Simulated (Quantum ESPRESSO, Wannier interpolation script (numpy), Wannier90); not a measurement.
# 1T WSeTe monolayer: spin Hall conductivity from Wannier functions, part 2 of 2

How well does 1T WSeTe monolayer turn a charge current into a spin current?

Quantum ESPRESSO and Wannier90; PBE, plane waves, spinors with spin–orbit coupling; Wannier interpolation.

So far. Step 3 (Relaxation): Over 8 geometries the lattice constant goes from 3.405 to 3.391 Å and the thickness between the outer atoms from 3.58 to 3.60 Å; the total force ends at 0.0088 eV/Å. Step 4 (The state with spin–orbit coupling): The run, held to time reversal, converged; its Fermi energy lies at 3.37 eV on this program's zero.

**8. Wannier90**

Level of this step: PBE plane-wave DFT on spinors with spin-orbit coupling, PseudoDojo norm-conserving fully relativistic potentials; Wannier functions (Wannier90).

The subspace is chosen for smoothness across the zone with the frozen states kept; with no localisation steps the functions are the projections of the trial orbitals on that subspace.

w.win

```
num_wann = 28
num_bands = 94
exclude_bands = 1-28
dis_win_max = 23.24
dis_froz_max = 6.51
dis_num_iter = 100
dis_conv_tol = 1e-7
dis_mix_ratio = 0.8
num_iter = 0
conv_tol = 1e-6
conv_window = 4
num_print_cycles = 50
guiding_centres = true
spinors = true
spn_formatted = true
write_u_matrices = true
begin projections
f=0.000000,0.000000,0.506750:s;d
f=0.333333,0.666667,0.606867:s;p
f=0.666667,0.333333,0.386383:s;p
end projections
begin unit_cell_cart
ang
 3.39144924 0.00000000 0.00000000
 -1.69572462 2.93708120 0.00000000
 0.00000000 0.00000000 16.35000000
end unit_cell_cart
begin atoms_frac
W 0.00000000 0.00000000 0.50674962
Se 0.33333333 0.66666667 0.60686719
Te 0.66666667 0.33333333 0.38638319
end atoms_frac
mp_grid = 5 5 1
begin kpoints
 0.0000000000 0.0000000000 0.0000000000
 0.0000000000 0.2000000000 0.0000000000
 0.0000000000 0.4000000000 0.0000000000
 ... (the rest of the uniform mesh)
end kpoints
```

Started as:

```bash
$ OMP_NUM_THREADS=1 mpirun -n 4 wannier90.x w > wannier90.out
```

What it wrote:

```text
[excerpt: banners, tables of k-points and intermediate centres left out]
                                    SYSTEM
                                    ------
                              Lattice Vectors (Ang)
                    a_1     3.391449   0.000000   0.000000
                    a_2    -1.695725   2.937081   0.000000
                    a_3     0.000000   0.000000  16.350000
                   Unit Cell Volume:     162.86173  (Ang^3)
                        Reciprocal-Space Vectors (Ang^-1)
                    b_1     1.852655   1.069631  -0.000000
                    b_2     0.000000   2.139262   0.000000
                    b_3     0.000000  -0.000000   0.384293
 *----------------------------------------------------------------------------*
 |   Site       Fractional Coordinate          Cartesian Coordinate (Ang)     |
 +----------------------------------------------------------------------------+
 | w    1   0.00000   0.00000   0.50675   |    0.00000   0.00000   8.28536    |
 | se   1   0.33333   0.66667   0.60687   |   -0.00000   1.95805   9.92228    |
 | te   1   0.66667   0.33333   0.38638   |    1.69572   0.97903   6.31737    |
 *----------------------------------------------------------------------------*
                                ------------
[... cut ...]
  WF centre and spread   10  ( -0.000000, -0.034730,  8.290903 )     1.68850899
  WF centre and spread   11  (  0.000000,  0.035198,  8.290903 )     1.68853919
  WF centre and spread   12  (  0.000000,  0.035198,  8.290903 )     1.68853919
  WF centre and spread   13  ( -0.000016,  1.958063,  9.898598 )     1.34416334
  WF centre and spread   14  ( -0.000016,  1.958063,  9.898598 )     1.34416334
  WF centre and spread   15  ( -0.000000,  1.958054,  9.877628 )     2.51001571
  WF centre and spread   16  ( -0.000000,  1.958054,  9.877628 )     2.51001571
  WF centre and spread   17  (  0.000016,  1.984200,  9.848483 )     2.17732787
  WF centre and spread   18  (  0.000016,  1.984200,  9.848483 )     2.17732787
  WF centre and spread   19  ( -0.000000,  1.930577,  9.848483 )     2.17736084
  WF centre and spread   20  ( -0.000000,  1.930577,  9.848483 )     2.17736084
  WF centre and spread   21  (  1.695740,  0.979018,  6.325361 )     1.48034957
  WF centre and spread   22  (  1.695740,  0.979018,  6.325361 )     1.48034957
  WF centre and spread   23  (  1.695726,  0.979026,  6.249430 )     2.38396973
  WF centre and spread   24  (  1.695726,  0.979026,  6.249430 )     2.38396973
  WF centre and spread   25  (  1.695709,  1.007563,  6.214520 )     2.17449756
  WF centre and spread   26  (  1.695709,  1.007563,  6.214520 )     2.17449756
  WF centre and spread   27  (  1.695725,  0.949178,  6.214530 )     2.17453351
  WF centre and spread   28  (  1.695725,  0.949178,  6.214530 )     2.17453351
  Sum of centres and spreads ( 13.565797, 23.492936,226.214278 )    58.85393712
         Spreads (Ang^2)       Omega I      =    41.892570859
        ================       Omega D      =     0.376298494
                               Omega OD     =    16.585067758
    Final Spread (Ang^2)       Omega Total  =    58.853937111
 Writing checkpoint file w.chk... done
 *---------------------------------------------------------------------------*
 |                               PLOTTING                                    |
 *---------------------------------------------------------------------------*
 *===========================================================================*
 *===========================================================================*
 All done: wannier90 exiting
```

Wannier90's subspace iteration was stopped at its cap, which is common practice; the check of the interpolation is the first test of the model.

This step gave:

```
gauge-invariant spread : 41.89 Å²
diagonal spread        : 0.3763 Å²
off-diagonal spread    : 16.59 Å²
total spread           : 58.85 Å²
```

**9. Check of the interpolation**

Before any sum the model is held against the path.

w.win

```
(the same file with)
geninterp = true
```

Started as:

```bash
$ OMP_NUM_THREADS=1 postw90.x w > geninterp.out
```

What it wrote:

```text
[excerpt: banners, tables of k-points and intermediate centres left out]
                                    SYSTEM
                                    ------
                              Lattice Vectors (Ang)
                    a_1     3.391449   0.000000   0.000000
                    a_2    -1.695725   2.937081   0.000000
                    a_3     0.000000   0.000000  16.350000
                   Unit Cell Volume:     162.86173  (Ang^3)
                        Reciprocal-Space Vectors (Ang^-1)
                    b_1     1.852655   1.069631  -0.000000
                    b_2     0.000000   2.139262   0.000000
                    b_3     0.000000  -0.000000   0.384293
 *----------------------------------------------------------------------------*
 |   Site       Fractional Coordinate          Cartesian Coordinate (Ang)     |
 +----------------------------------------------------------------------------+
 | w    1   0.00000   0.00000   0.50675   |    0.00000   0.00000   8.28536    |
 | se   1   0.33333   0.66667   0.60687   |   -0.00000   1.95805   9.92228    |
 | te   1   0.66667   0.33333   0.38638   |    1.69572   0.97903   6.31737    |
 *----------------------------------------------------------------------------*
 *-------------------------------- POSTW90 -----------------------------------*
 |  Number of Wannier Functions               :                28             |
 |  Number of electrons per state             :                 1             |
 |  Scissor shift applied to conduction bands :             0.000             |
 |  Number of valence bands                   :       not defined             |
 |  Fermi energy (eV)                         :             0.000             |
 |  Output verbosity (1=low, 5=high)          :                 1             |
[... cut ...]
 *----------------------------------------------------------------------------*
 *----------------------------------------------------------------------------*
 *------------------------Generic Band Interpolation--------------------------*
 |  Compute Properties at given k-points      :                 T             |
 |  Calculate band gradients                  :                 F             |
 |  Write data into a single file             :                 T             |
 *----------------------------------------------------------------------------*
 *---------------------------------- K-MESH ----------------------------------*
 +----------------------------------------------------------------------------+
 |                    Distance to Nearest-Neighbour Shells                    |
 |                    ------------------------------------                    |
 |          Shell             Distance (Ang^-1)          Multiplicity         |
 |          -----             -----------------          ------------         |
 +----------------------------------------------------------------------------+
 | The b-vectors are chosen automatically                                     |
 | The following shells are used:                       1,  2                 |
 +----------------------------------------------------------------------------+
 |                        Shell   # Nearest-Neighbours                        |
 |                        -----   --------------------                        |
 |                          1               2                                 |
 |                          2               6                                 |
 +----------------------------------------------------------------------------+
 | Completeness relation is fully satisfied [Eq. (B1), PRB 56, 12847 (1997)]  |
 +----------------------------------------------------------------------------+
 |                  b_k Vectors (Ang^-1) and Weights (Ang^2)                  |
 |                  ----------------------------------------                  |
 |            No.         b_k(x)      b_k(y)      b_k(z)        w_b           |
 |            ---        --------------------------------     --------        |
 +----------------------------------------------------------------------------+
 |                           b_k Directions (Ang^-1)                          |
 |                           -----------------------                          |
 |            No.           x           y           z                         |
 |            ---        --------------------------------                     |
 +----------------------------------------------------------------------------+
 Reading restart information from file w.chk :
 written on   at 00:14:32 ... done
 *---------------------------------------------------------------------------*
 |                      Generic Band Interpolation routines                  |
 *---------------------------------------------------------------------------*
 |                                All done.                                  |
 *---------------------------------------------------------------------------*
 *===========================================================================*
 *===========================================================================*
 All done: postw90 exiting
```

Wannier model against the run's bands. The electronic bands at the labelled points (eV, zero at the Fermi level; # counts the bands kept):

```csv
point,#11,#12,#13,#14,#15,#16,#17,#18
Γ,-0.61,-0.61,-0.55,-0.55,0.61,0.61,1.18,1.18
halfway,-1.54,-1.46,-1.27,-1.22,0.37,0.46,1.21,1.26
M,-1.99,-1.99,-0.98,-0.98,1.09,1.09,1.37,1.37
halfway,-2.98,-2.94,-0.75,-0.71,0.83,1.02,1.23,1.47
K,-3.50,-3.45,-0.04,0.07,0.40,0.61,0.94,1.01
halfway,-2.23,-2.10,-0.90,-0.70,-0.04,0.30,1.18,1.35
Γ,-0.61,-0.61,-0.55,-0.55,0.61,0.61,1.18,1.18
```

The same for DFT:

```csv
point,#11,#12,#13,#14,#15,#16,#17,#18
Γ,-0.61,-0.61,-0.55,-0.55,0.61,0.61,1.18,1.18
M,-2.02,-2.02,-1.04,-1.04,1.21,1.21,1.53,1.53
K,-3.58,-3.52,-0.09,0.00,0.31,0.54,0.84,0.89
Γ,-0.61,-0.61,-0.55,-0.55,0.61,0.61,1.18,1.18
```

This step gave:

| Property | Result |
| --- | --- |
| miss along the path near the Fermi energy, r.m.s. | 0.0563 eV |
| miss along the path near the Fermi energy, largest | 0.2365 eV |

**10. Interpolation on dense meshes**

The spin Berry curvature peaks sharply where spin–orbit coupling splits states near the Fermi energy, so the sum is repeated on finer meshes, and a temperature smooths the occupation step.

A script takes Wannier90's subspace and gauge as they are, with no iterations of its own, and reads the exact spin matrices. Pairs of states closer than 0.02 eV are damped in the spin and orbital sums (the key broadening serves the optics alone). Meshes are rounded to multiples of the Wannier mesh, and the results are averaged over the point group, which imposes its zeros and equalities. The cell holds 16.4 Å along the normal, vacuum included. Logs give S/cm of that cell; tables and results give the sheet's conductance, and components with a current or field along the normal have no meaning.

berry.in

```
seed = w
model = wannier90
reduce_mesh = true
fermi_energy = 3.37718
temperature = 100
threads = 4
meshes = 55 55 1  120 120 1  180 180 1
outer_window = -11.67 23.24
frozen_window = -11.67 6.51
broadening = 0.1
plane = -0.5 -0.5 -0.0  1 0 0  0 1 0
plane_points = 61
filled_bands = 18
```

Started as:

```bash
$ python berry.py berry.in
```

What it wrote:

```text
Wannier interpolation of Berry-phase quantities

 bands 94, functions 28, k-points 25 (5 5 1), neighbours 8
 states in the outer window: 82 to 92; frozen: 24 to 26
 subspace: Omega_I = 41.8926 A^2 [...]; least singular value of the projections 1.53e-01; [...]; share on the trial orbitals 0.9129
 total spread 58.8539 A^2
   n      centre (A)                     spread (A^2)
   1    0.0000    0.0000    7.3701     3.9981
   2    0.0000    0.0000    7.3701     3.9981
   3    0.0000    0.0000    8.2246     1.9539
   4    0.0000    0.0000    8.2246     1.9539
   5    0.0000   -0.0249    8.2268     1.8378
   6    0.0000   -0.0249    8.2268     1.8378
[...]
sums are averaged over 12 operations of the point group (6 with time reversal)
 model ready after 1 s

 anomalous Hall conductivity at the Fermi level (S/cm)
   mesh            T = 0: yz          zx          xy    |  T: yz          zx          xy       seconds   points summed
   55   55    1          0.0         0.0         0.0  |         0.0         0.0         0.0       1.1      3025
  120  120    1          0.0         0.0         0.0  |         0.0         0.0         0.0       0.6      1525
  180  180    1          0.0         0.0         0.0  |         0.0         0.0         0.0       1.1      3175
 mesh 55 55 1: spin Hall z:xy x:yz y:zx    -180.4      -2.3       6.4; orbital     405.3     141.0     563.4; Nernst   0.000   0.000   0.000
 mesh 120 120 1: spin Hall z:xy x:yz y:zx    -177.9      -2.3       6.6; orbital     416.9     141.0     556.1; Nernst   0.000   0.000   0.000
 mesh 180 180 1: spin Hall z:xy x:yz y:zx    -177.9      -2.3       6.5; orbital     412.5     141.0     558.9; Nernst   0.000   0.000   0.000
 largest part removed by the averaging on the shifted mesh 55 55 1 (noise of model and mesh): ahc 9, shc 3, ohc 3

 at the Fermi level, T = 100 K: states below 18.039, density of states 0.963 /eV a cell
[...]
plasma energies xx yy zz (eV):    1.229    1.229    0.000
[...]
spin Hall conductivity ((hbar/e) S/cm); rows current, columns field
   x       -17.1        0.0        0.0
             0.0       17.1       -2.3
             0.0       -6.5        0.0
   y         0.0       17.1        2.3
            17.1        0.0        0.0
             6.5        0.0        0.0
   z         0.0     -177.9        0.0
           177.9        0.0        0.0
             0.0        0.0        0.0
 orbital (atom-centred) Hall conductivity ((hbar/e) S/cm); rows current, columns field
   x         6.3        0.0        0.0
             0.0       -6.3      141.0
             0.0     -558.9        0.0
   y         0.0       -6.3     -141.0
            -6.3        0.0        0.0
           558.9        0.0        0.0
   z         0.0      412.5        0.0
          -412.5        0.0        0.0
             0.0        0.0        0.0
 Berry curvature dipole D_ab:   0.0000   0.0115   0.0000  -0.0115   0.0000   0.0000   0.0000   0.0000   0.0000

[...]
curvature map on 61 x 61 points: largest |Omega| x y z (A^2)        5.5        5.7      214.2

 hybrid Wannier centres of the lowest 18 bands of the model
   normal  place   least direct gap (eV)   Z2
   b3      0.0          0.112                  0

 done after 6 s
```

Wall time 6 s (4 threads); peak memory 0.19 GiB; 14 s of CPU time.

The model misses the run's bands near the Fermi energy by more than 50 meV r.m.s. or 400 meV, so its sums are not taken as properties.

This step gave:

| Quantity | Value |
| --- | --- |
| least singular value of the projections | 0.1530 |
| miss along the path near the Fermi energy, r.m.s. | 0.0563 eV |
| miss along the path near the Fermi energy, largest | 0.2365 eV |

**11. Results**

- Hall conductivities: none obtained

What this shows: No Hall value is taken from this chain: the model missed its limits, as told above.

[Logs and program files are shortened in this print: banners, set-up blocks, solver, clock and traceback lines can be left out without a mark of their own.]

[Logs are printed without paths, hosts, clocks, repeated set-up lines and the standing remarks that a program may print on its own settings, such as how far it seeks lower states.]

[Hosts, paths, dates, database ids (printed as entryN), source tags and the programs' standing remarks are cut or masked in the printed files.]

[Where a cell is said to come from a database of computed structures, the database is the Materials Project.]

[Lattice constants of own cells that a recipe calls measured were typed without a cited source.]

[This study's Quantum ESPRESSO runs used version 7.5.]
